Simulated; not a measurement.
## Stack of 1T-MgBr2 under 1T-PtSe2, shifted by two thirds of the diagonal in a perpendicular field

Wanted: the out-of-plane response of the stack of 1T-MgBr2 under 1T-PtSe2, shifted by two thirds of the diagonal. A positive field points along +c.

Program: an electronic-structure code. Level of theory: plane-wave DFT, PBE-D3(BJ), built-in PAW. Results are calculated unless marked as measured.

## (1) Starting point

The cell holds 6 atoms: 2 Br, 1 Mg, 2 Se and 1 Pt. Cell: a = 3.815 Å, b = 3.815 Å, c = 46.794 Å, α = 90.0°, β = 90.0°, γ = 120.0°. Regions: layer 1: 1T-MgBr2, 3 atoms (2 Br and 1 Mg); layer 2: 1T-PtSe2, 3 atoms (2 Se and 1 Pt). Vacuum lies along c.

Coordinates:

```cif
data_structure
_symmetry_space_group_name_H-M 'P 1'
_symmetry_Int_Tables_number 1
_cell_length_a 3.8150
_cell_length_b 3.8150
_cell_length_c 46.7939
_cell_angle_alpha 90.000
_cell_angle_beta 90.000
_cell_angle_gamma 120.000
_cell_volume 589.81
loop_
_atom_site_label
_atom_site_type_symbol
_atom_site_fract_x
_atom_site_fract_y
_atom_site_fract_z
_atom_site_occupancy
Br1 Br 0.66667 0.33333 0.41565 1
Mg2 Mg 0.00000 0.00000 0.44211 1
Br3 Br 0.33333 0.66667 0.46857 1
Se4 Se 0.33333 0.66667 0.53589 1
Pt5 Pt 0.66667 0.33333 0.56012 1
Se6 Se 0.00000 0.00000 0.58435 1
```

## (2) Relaxation

The starting cell is a guess, so the in-plane lattice and the atoms are relaxed first, with the slab cut off from its images along the normal.

input.yaml reads:

```yaml
crystal:
  lattice:
    - [3.815, 0.0, 0.0]
    - [-1.9075, 3.3038869154, 0.0]
    - [0.0, 0.0, 46.7939301591]
  atoms:
    - { symbol: Br, position: [0.6666666667, 0.3333333333, 0.4156521996] }
    - { symbol: Mg, position: [0.0, 0.0, 0.4421108915] }
    - { symbol: Br, position: [0.3333333333, 0.6666666667, 0.4685695835] }
    - { symbol: Se, position: [0.3333333333, 0.6666666667, 0.5358860065] }
    - { symbol: Pt, position: [0.6666666667, 0.3333333333, 0.5601169034] }
    - { symbol: Se, position: [0.0, 0.0, 0.5843478004] }
  periodic: [true, true, false]
kpoints:
  mp_grid: { grid: [12, 12, 1] }
hamiltonian:
  xc: pbe
  dispersion: d3bj
scf:
  occupations: { method: fermi_dirac, width: 0.05 }
  convergence: { dr2_threshold: 1.0e-09 }
relax:
  f_tol: 0.004
  max_steps: 90
  cell: {}
output:
  write_potential: true
  write_density: true
  volumetric_format: npy
```

Run with:

```console
$ dft run input.yaml --threads 4 --pin off --max-ram 8192MiB --backend cpu --events-out ev --progress --plain --runs-dir out
```

Numbers of over 12 decimals in the logs are rounded to 6 here.

Output:

```text
Warning: relax.cell: scf.convergence.dr2_threshold = 1e-9 eV is looser than the 1.87387136352e-10 eV advised for a relaxation that steers and ends on the stress (1e-10 eV for each atom of the cell: 6, times the square of relax.cell.stress_2d_tol = 0.05 N/m over 17.9 Å (the atoms' height at the walk's start and 5 Å past either face), 2.794e-2 GPa, over a crystal's default 0.05). What an SCF threshold leaves in a stress goes as its square root, and in the free energy as the threshold itself, and one threshold admits the most on a small cell: [figures from the program's tests cut] Set scf.convergence.dr2_threshold to 1.87387136352e-10 eV or tighter. [rest of the remark cut]
Engine: dft, x86_64-unknown-linux-gnu
Pseudopotentials: kind: paw
Pseudopotential: Br, paw, valence charge 7, recommended cutoff 420 eV (normal), Br.paw
Pseudopotential: Mg, paw, valence charge 10, recommended cutoff 420 eV (normal), Mg.paw
Pseudopotential: Se, paw, valence charge 16, recommended cutoff 420 eV (normal), Se.paw
Pseudopotential: Pt, paw, valence charge 18, recommended cutoff 420 eV (normal), Pt.paw
Functional definition: PBE
  parameter kappa = 0.804
  parameter beta = 0.066725
  exchange = pbe_x(kappa = kappa, mu = beta*pi^2/3)
  correlation = pbe_c(beta = beta)
Crystal: 6 atoms, lattice volume = 589.806 Å³
Basis set: ecut = 420 eV, 11509 PW (Γ), exchange–correlation on 54×54×640 points (8 copies of the dense FFT grid, shifted against one another)
Bands: 45, of which v1, the nominal top of the filled ones, is band 37 counted from 1 (36 counted from 0)
Symmetry: 6 space group operations
Space group: P3m1 (ITA 156), of the structure as read, at distance tolerance 8.4e-5 Å
k-points: 19 of 144 (time reversal used)
Non-local potential: Br, projectors of the file, l = 0: 2, l = 1: 2, l = 2: 2
Non-local potential: Mg, projectors of the file, l = 0: 3, l = 1: 2, l = 2: 1
Non-local potential: Se, projectors of the file, l = 0: 2, l = 1: 2, l = 2: 3, l = 3: 1
Non-local potential: Pt, projectors of the file, l = 0: 3, l = 1: 2, l = 2: 2, l = 3: 1
PAW form: soft (Blöchl's): semilocal exchange-correlation on the pseudo side does not see the compensation charge
PAW one-centre angular grid: Br, 110 points (default); XC on 64 Gauss nodes
PAW one-centre angular grid: Mg, 110 points (default); XC on 64 Gauss nodes
PAW one-centre angular grid: Se, 590 points (default); XC on 64 Gauss nodes
PAW one-centre angular grid: Pt, 590 points (default); XC on 64 Gauss nodes
Initial density: superposition of atomic densities (neutral atoms: chi_scale 0, normalization atom), corrected by the library's trained network
Initial wavefunctions: pseudopotential atomic-orbital guess
Functional: x = pbe(κ = 0.804, μ = 0.219515), c = pbe(β = 0.066725)
SCF iter   1: F=—  HF=-30957.721503 eV  |F-HF|=—  |Δ(HF+E_count)|=         —  Δρ=1.21e-3  dr2=1.41e-2  ethr=1.77e-3  ⟨swp⟩=17.6  Hψ=6192  notcnv=0  defer=19
preconditioner: auto → Resta (q_TF=auto, 1.930 Å⁻¹)  ε∞=1.8  [insulator: Δε(μ)=0.910 eV  Ē_g=10.572 eV  σ=0.050 eV  W_gap=1.00  n_scr=58 (ndim 8)  ℏωp=9.4 eV  f_vac=0.754  D(μ)=0.00/eV (n_scr^D=0)  ε∞_Penn≈1.8  vacuum switching on, ρ_ref=8.1e-3 e/Å³]
SCF iter   2: F=—  HF=-30957.722732 eV  |F-HF|=—  |Δ(HF+E_count)|=   1.23e-3  Δρ=7.69e-4  dr2=1.05e-2  ethr=1.90e-5  ⟨swp⟩=3.7  Hψ=2192  notcnv=0  defer=42
SCF iter   3: F=—  HF=-30957.722913 eV  |F-HF|=—  |Δ(HF+E_count)|=   1.81e-4  Δρ=5.28e-4  dr2=1.15e-2  ethr=1.42e-5  ⟨swp⟩=2.8  Hψ=1343  notcnv=0  defer=42
SCF iter   4: F=—  HF=-30957.721960 eV  |F-HF|=—  |Δ(HF+E_count)|=   9.53e-4  Δρ=1.86e-4  dr2=2.41e-4  ethr=1.42e-5  ⟨swp⟩=2.8  Hψ=1225  notcnv=0  defer=42
SCF iter   5: F=—  HF=-30957.722018 eV  |F-HF|=—  |Δ(HF+E_count)|=   5.83e-5  Δρ=9.16e-5  dr2=4.16e-5  ethr=3.26e-7  ⟨swp⟩=3.3  Hψ=1514  notcnv=0  defer=42
SCF iter   6: F=—  HF=-30957.722023 eV  |F-HF|=—  |Δ(HF+E_count)|=   4.74e-6  Δρ=2.51e-5  dr2=2.96e-6  ethr=5.63e-8  ⟨swp⟩=3.1  Hψ=1646  notcnv=0  defer=42
SCF iter   7: F=—  HF=-30957.722121 eV  |F-HF|=—  |Δ(HF+E_count)|=   9.88e-5  Δρ=1.08e-5  dr2=5.21e-7  ethr=4.01e-9  ⟨swp⟩=2.9  Hψ=1592  notcnv=0  defer=43
SCF iter   8: F=—  HF=-30957.722122 eV  |F-HF|=—  |Δ(HF+E_count)|=   7.60e-7  Δρ=2.10e-6  dr2=3.58e-8  ethr=7.04e-10  ⟨swp⟩=3.1  Hψ=1517  notcnv=0  defer=43
SCF iter   9: F=—  HF=-30957.722122 eV  |F-HF|=—  |Δ(HF+E_count)|=   5.59e-8  Δρ=8.51e-7  dr2=3.29e-9  ethr=4.83e-11  ⟨swp⟩=3.1  Hψ=1722  notcnv=0  defer=43
SCF iter  10: F=-30957.722122 eV  HF=-30957.722122 eV  |F-HF|=1.31e-9  |Δ(HF+E_count)|=   1.72e-8  Δρ=2.29e-7  dr2=5.27e-10  ethr=1.35e-12  ⟨swp⟩=12.8  Hψ=6660  notcnv=0
SCF 1 converged in 10 iterations: F = -30957.722122 eV  dr2 = 5.27e-10
  greatest PAW one-centre occupation: 1.000 electrons in one spin orbital (limit 2), on the Pt atom at site 4 (counted from 0), in its partial waves of l = 0
relax step   1: F+E_penalty+E_count = -30957.72212222 eV  Δ(F+E_penalty+E_count) = +0.000e0 eV  max|allowed force component| = 2.098e0 eV/Å  Δτ_max = 0.0000 Å  P = +6.728 N/m  Ω = 589.806 Å³  fix = [c, alpha, beta]  reactions: c +0.000 N/m  (10 SCF iters, accepted)
Crystal: 6 atoms, lattice volume = 592.913 Å³
Basis set: ecut = 420 eV, 11545 PW (Γ), exchange–correlation on 54×54×640 points (8 copies of the dense FFT grid, shifted against one another)
Initial density: handed on by an earlier stage of this run
Initial wavefunctions: those handed on with the density
iter 1 solved again at ethr=1.19e-4 eV; its pass at ethr=3.10e-3 eV (dr2=8.79e-2 eV) is discarded
SCF iter   1: F=—  HF=-30958.232052 eV  |F-HF|=—  |Δ(HF+E_count)|=         —  Δρ=3.26e-3  dr2=8.14e-2  ethr=1.19e-4  ⟨swp⟩=4.7  Hψ=4960  notcnv=0  defer=1
preconditioner: auto → Resta (q_TF=auto, 1.929 Å⁻¹)  ε∞=1.8  [insulator: Δε(μ)=0.970 eV  Ē_g=10.257 eV  σ=0.050 eV  W_gap=1.00  n_scr=58 (ndim 8)  ℏωp=9.4 eV  f_vac=0.747  D(μ)=0.00/eV (n_scr^D=0)  ε∞_Penn≈1.8  vacuum switching on, ρ_ref=7.6e-3 e/Å³]
SCF iter   2: F=—  HF=-30958.221606 eV  |F-HF|=—  |Δ(HF+E_count)|=   1.04e-2  Δρ=1.98e-3  dr2=6.34e-2  ethr=1.10e-4  ⟨swp⟩=4.9  Hψ=1909  notcnv=0  defer=5
SCF iter   3: F=—  HF=-30958.223240 eV  |F-HF|=—  |Δ(HF+E_count)|=   1.63e-3  Δρ=1.64e-3  dr2=9.55e-2  ethr=8.56e-5  ⟨swp⟩=3.9  Hψ=1591  notcnv=0  defer=34
SCF iter   4: F=—  HF=-30958.215735 eV  |F-HF|=—  |Δ(HF+E_count)|=   7.51e-3  Δρ=6.59e-4  dr2=4.46e-3  ethr=8.56e-5  ⟨swp⟩=3.0  Hψ=1238  notcnv=0  defer=35
SCF iter   5: F=—  HF=-30958.215434 eV  |F-HF|=—  |Δ(HF+E_count)|=   3.01e-4  Δρ=2.99e-4  dr2=4.26e-4  ethr=6.03e-6  ⟨swp⟩=2.8  Hψ=1265  notcnv=0  defer=35
[...]
SCF iter  10: F=—  HF=-30958.455837 eV  |F-HF|=—  |Δ(HF+E_count)|=   3.33e-8  Δρ=8.70e-7  dr2=4.89e-9  ethr=7.16e-11  ⟨swp⟩=3.1  Hψ=1522  notcnv=0  defer=34
SCF iter  11: F=—  HF=-30958.455837 eV  |F-HF|=—  |Δ(HF+E_count)|=   5.88e-9  Δρ=3.19e-7  dr2=1.83e-9  ethr=1.35e-12  ⟨swp⟩=12.4  Hψ=6389  notcnv=0
SCF iter  12: F=-30958.455837 eV  HF=-30958.455837 eV  |F-HF|=8.37e-11  |Δ(HF+E_count)|=  7.20e-10  Δρ=8.55e-8  dr2=1.46e-10  ethr=1.35e-12  ⟨swp⟩=10.4  Hψ=5105  notcnv=0
SCF 3 converged in 12 iterations: F = -30958.455837 eV  dr2 = 1.46e-10
relax step   3: F+E_penalty+E_count = -30958.45583731 eV  Δ(F+E_penalty+E_count) = -2.403e-1 eV  max|allowed force component| = 3.463e-1 eV/Å  Δτ_max = 0.1949 Å  P = -0.902 N/m  Ω = 590.249 Å³  energy of the carried Pulay correction = -1.444e-5 eV  fix = [c, alpha, beta]  reactions: c -0.000 N/m  (12 SCF iters, accepted)
[...]
relax step   4: F+E_penalty+E_count = -30958.58115287 eV  Δ(F+E_penalty+E_count) = -1.253e-1 eV  max|allowed force component| = 1.432e-1 eV/Å  Δτ_max = 0.1948 Å  P = -0.896 N/m  Ω = 579.316 Å³  energy of the carried Pulay correction = +3.454e-4 eV  fix = [c, alpha, beta]  reactions: c -0.000 N/m  (12 SCF iters, accepted)
[...]
relax step   5: F+E_penalty+E_count = -30958.63638792 eV  Δ(F+E_penalty+E_count) = -5.524e-2 eV  max|allowed force component| = 8.139e-2 eV/Å  Δτ_max = 0.1921 Å  P = +0.164 N/m  Ω = 569.493 Å³  energy of the carried Pulay correction = +6.744e-4 eV  fix = [c, alpha, beta]  reactions: c +0.000 N/m  (12 SCF iters, accepted)
[...]
relax step   6: F+E_penalty+E_count = -30958.63845846 eV  Δ(F+E_penalty+E_count) = -2.071e-3 eV  max|allowed force component| = 6.677e-2 eV/Å  Δτ_max = 0.0634 Å  P = -0.285 N/m  Ω = 569.433 Å³  energy of the carried Pulay correction = +6.764e-4 eV  fix = [c, alpha, beta]  reactions: c -0.000 N/m  (10 SCF iters, accepted)
[...]
relax step   7: F+E_penalty+E_count = -30958.63893199 eV  Δ(F+E_penalty+E_count) = -4.735e-4 eV  max|allowed force component| = 2.568e-3 eV/Å  Δτ_max = 0.0086 Å  P = +0.002 N/m  Ω = 568.620 Å³  energy of the carried Pulay correction = +7.039e-4 eV  fix = [c, alpha, beta]  reactions: c +0.000 N/m  (9 SCF iters, accepted)
Initial wavefunctions: pseudopotential atomic-orbital guess (no wavefunctions were taken with the density)
iter 1 solved again at ethr=2.46e-6 eV; its pass at ethr=3.10e-3 eV (dr2=1.82e-3 eV) is discarded
SCF iter   1: F=—  HF=-30958.638160 eV  |F-HF|=—  |Δ(HF+E_count)|=         —  Δρ=2.44e-5  dr2=5.50e-7  ethr=2.46e-6  ⟨swp⟩=5.1  Hψ=8975  notcnv=0
eigensolver tolerance schedule: the retry pair's looser diagonalisation over-reported the residual by 3308.82 of it (diagonalisation noise at an unbounded share of the residual, at the tolerance the schedule requests for it); recorded, not acted on — ethr = c·dr2/N_el stays at c = 1.0e-1
preconditioner: auto → Resta (q_TF=auto, 1.942 Å⁻¹)  ε∞=1.9  [insulator: Δε(μ)=1.413 eV  Ē_g=10.156 eV  σ=0.050 eV  W_gap=1.00  n_scr=46 (ndim 8)  ℏωp=9.6 eV  f_vac=0.726  D(μ)=0.00/eV (n_scr^D=0)  ε∞_Penn≈1.9  vacuum switching on, ρ_ref=7.5e-3 e/Å³]
SCF iter   2: F=—  HF=-30958.638246 eV  |F-HF|=—  |Δ(HF+E_count)|=   8.61e-5  Δρ=1.18e-5  dr2=1.33e-7  ethr=7.43e-10  ⟨swp⟩=5.1  Hψ=2844  notcnv=0
SCF iter   3: F=—  HF=-30958.638246 eV  |F-HF|=—  |Δ(HF+E_count)|=   1.48e-7  Δρ=2.76e-6  dr2=9.67e-8  ethr=1.79e-10  ⟨swp⟩=3.0  Hψ=1730  notcnv=0
SCF iter   4: F=—  HF=-30958.638246 eV  |F-HF|=—  |Δ(HF+E_count)|=   1.10e-8  Δρ=2.12e-6  dr2=1.78e-7  ethr=1.31e-10  ⟨swp⟩=2.9  Hψ=1304  notcnv=0
SCF iter   5: F=—  HF=-30958.638246 eV  |F-HF|=—  |Δ(HF+E_count)|=   1.04e-8  Δρ=1.08e-6  dr2=1.91e-8  ethr=1.31e-10  ⟨swp⟩=2.1  Hψ=1101  notcnv=0
SCF iter   6: F=—  HF=-30958.638246 eV  |F-HF|=—  |Δ(HF+E_count)|=   1.43e-9  Δρ=3.74e-7  dr2=1.97e-9  ethr=2.58e-11  ⟨swp⟩=2.1  Hψ=1259  notcnv=0
SCF iter   7: F=-30958.638246 eV  HF=-30958.638246 eV  |F-HF|=1.16e-10  |Δ(HF+E_count)|=  4.04e-10  Δρ=1.11e-7  dr2=3.79e-11  ethr=1.35e-12  ⟨swp⟩=16.5  Hψ=6251  notcnv=0
SCF 8 converged in 7 iterations: F = -30958.638246 eV  dr2 = 3.79e-11
relax step   8: F+E_penalty+E_count = -30958.63824639 eV  Δ(F+E_penalty+E_count) = +6.856e-4 eV  max|allowed force component| = 2.712e-3 eV/Å  Δτ_max = 0.0000 Å  P = +0.003 N/m  Ω = 568.620 Å³  fix = [c, alpha, beta]  reactions: c +0.000 N/m  stress off target by 2.97e-3 N/m on what of the cell is left free  SCF on the basis re-selected at this cell (its energy is not comparable with the rows above)  (7 SCF iters)
basis re-selected at this cell: Δ(F+E_penalty+E_count) = +6.856e-4 eV, ΔP = +0.001 N/m vs the last step (what re-selecting the basis moved, of the pressure what is left beyond the Pulay correction that the steps carried, after the strain that the cell walked since its last selection, with what the two solves' SCF thresholds leave and, on support functions, any second-order correction that the steps lacked; it is no m [...]
SCF converged after 7 iterations
Free energy (F): -30958.638246 eV
Harris-Foulkes:  -30958.638246 eV  (|F-HF|=1.16e-10)
Internal energy: -30958.638246 eV  (E = F + TS)
E sigma→0 (E₀):  -30958.638246 eV
Entropy (-TS):   -0.000000 eV (-0.000 meV/atom)
Fermi energy:    -4.931846 eV
--- Per-component energies (eV) ---
  E_band       = -2484.787767
  E_kinetic    = 1217.684604
  E_local      = -337328.867671  (includes V_loc(G=0)·N_el)
  E_nonlocal   = -754.625872
  E_hartree    = 167515.296157
  E_xc         = -1028.831920
  E_vxc        = -744.534295  (∫ρ·V_xc dr)
  E_paw        = -18063.835958  (= ΣΔE_a)
  E_vpaw       = 94.964938  (= ΣTr[D̂ρ^β])
  E_aug_tail   = -0.001011  (compensation charges beyond the density's cutoff)
  E_ewald      = 157486.209445
  E_disp       = -1.666020  (pairwise vdW)
  E_smearing   = -0.000000  (= −TS)
  E_closure    = 0.000000  (closes the sum)
  Σ components = -30958.638246   (vs F -30958.638246, Δ=0.00e0)
--- Forces (eV/Å), atoms counted from 1 ---
  atom   1  Br    -0.00000000     0.00000000    -0.00129943
  atom   2  Mg     0.00000000    -0.00000000     0.00021627
  atom   3  Br     0.00000000    -0.00000000     0.00090204
  atom   4  Se     0.00000000    -0.00000000    -0.00221005
  atom   5  Pt    -0.00000000     0.00000000    -0.00032187
  atom   6  Se    -0.00000000     0.00000000     0.00271166
  max |Σ_I F_I| component: 1.38e-6 eV/Å
--- 2D stress c σ (N/m, compression-positive) ---
        0.002967       0.000000      -0.000000
       -0.000000       0.002967       0.000000
       -0.000000       0.000000       0.000000
  P = ½ c Tr σ = 0.0030 N/m
--- Band table (eV; the first three rows and the last of 19) ---
  k-point 0: bands = [... 33 lower, -6.8330, -6.1635, -5.6990, -5.6990, -2.7116, -2.7116, -2.2767, -1.1483, ... 4 higher]
  k-point 1: bands = [... 33 lower, -7.0974, -6.0405, -5.7179, -5.6968, -3.1974, -2.8228, -1.9876, -0.8410, ... 4 higher]
  k-point 2: bands = [... 33 lower, -7.3646, -5.8608, -5.7716, -5.7619, -4.0090, -3.0226, -1.3921, -0.3197, ... 4 higher]
  k-point 18: bands = [... 33 lower, -8.1062, -7.8472, -6.6312, -6.6017, -3.8661, -3.8506, -0.9356, 0.2199, ... 4 higher]
  the weakly bound empty levels are not read free of the cell's end (no_gap_told)
--- Relaxed structure (7 steps of the walk, 7 accepted, 1 SCFs on fresh bases) ---
  F+E_penalty+E_count = -30958.63824639 eV   max|allowed force component| = 2.712e-3 eV/Å   (the final SCF, on the basis selected at the relaxed cell)
  cell:  # Å, volume = 568.6197 Å³
    - [3.745854, 0.0, 0]
    - [-1.872927, 3.244005, 0]
    - [0, 0, 46.7939301591]
  atoms:
    - { symbol: Br, position: [0.666667, 0.333333, 0.397822] }
    - { symbol: Mg, position: [-1.0265360244222735e-17, 0, 0.430804] }
    - { symbol: Br, position: [0.333333, 0.666667, 0.463759] }
    - { symbol: Se, position: [0.333333, 0.666667, 0.543640] }
    - { symbol: Pt, position: [0.666667, 0.333333, 0.571413] }
    - { symbol: Se, position: [1.3525424461664172e-17, 0, 0.599246] }
```

The job ended after 5.9 min (4 threads of AMD EPYC (Zen 3), shared host; peak memory 1.2 GiB; 17 min of CPU time).

Relaxation path:

```csv
step,energy less that of the first step (eV),largest force component (eV/Å),volume (Å³)
1,0.0000,2.0977,589.81
2,-0.4934,0.7462,592.91
3,-0.7337,0.3463,590.25
4,-0.8590,0.1432,579.32
5,-0.9143,0.0814,569.49
6,-0.9163,0.0668,569.43
7,-0.9168,0.0026,568.62
8*,-0.9161,0.0027,568.62
```

Relaxation steps marked * repeat the geometry before them on a plane-wave basis chosen anew for their cell, so energy and pressure can jump there.

The run keeps the 6 symmetry operations that it works with, so distortions that break them were not tested.

```csv
cell as run,before,after,change
a (Å),3.815,3.746,-1.8 %
b (Å),3.815,3.746,-1.8 %
```

The atoms that moved most (Å, along periodic axes as changes of fractional coordinates times the final cell, across vacuum about the mean position):

```csv
atom,dx,dy,dz,length
Br1,0.000,0.000,-0.834,0.834
Se6,0.000,0.000,0.697,0.697
Mg2,0.000,0.000,-0.529,0.529
Pt5,0.000,0.000,0.529,0.529
Se4,0.000,0.000,0.363,0.363
Br3,0.000,0.000,-0.225,0.225
```

The relaxed structure:

```xyz
6
Lattice="3.7459 0.0000 0.0000 -1.8729 3.2440 0.0000 0.0000 0.0000 46.7939" Properties=species:S:1:pos:R:3
Br    1.8729    1.0813   18.6157
Mg    0.0000    0.0000   20.1590
Br    0.0000    2.1627   21.7011
Se    0.0000    2.1627   25.4391
Pt    1.8729    1.0813   26.7386
Se    0.0000    0.0000   28.0411
```

The lattice constant a goes from 3.815 to 3.746 Å.

(Continued in part 2 of 2.)

[Logs are printed without paths, hosts, clocks, repeated set-up lines and the standing remarks that a program may print on its own settings, such as how far it seeks lower states.]

[Hosts, paths, dates, database ids (printed as entryN), source tags and the programs' standing remarks are cut or masked in the printed files.]

[Maps of the electrostatic potential energy from the program leave out the sawtooth potential of an applied field or a dipole correction, so their vacuum need not be flat; planar profiles and work functions include it.]
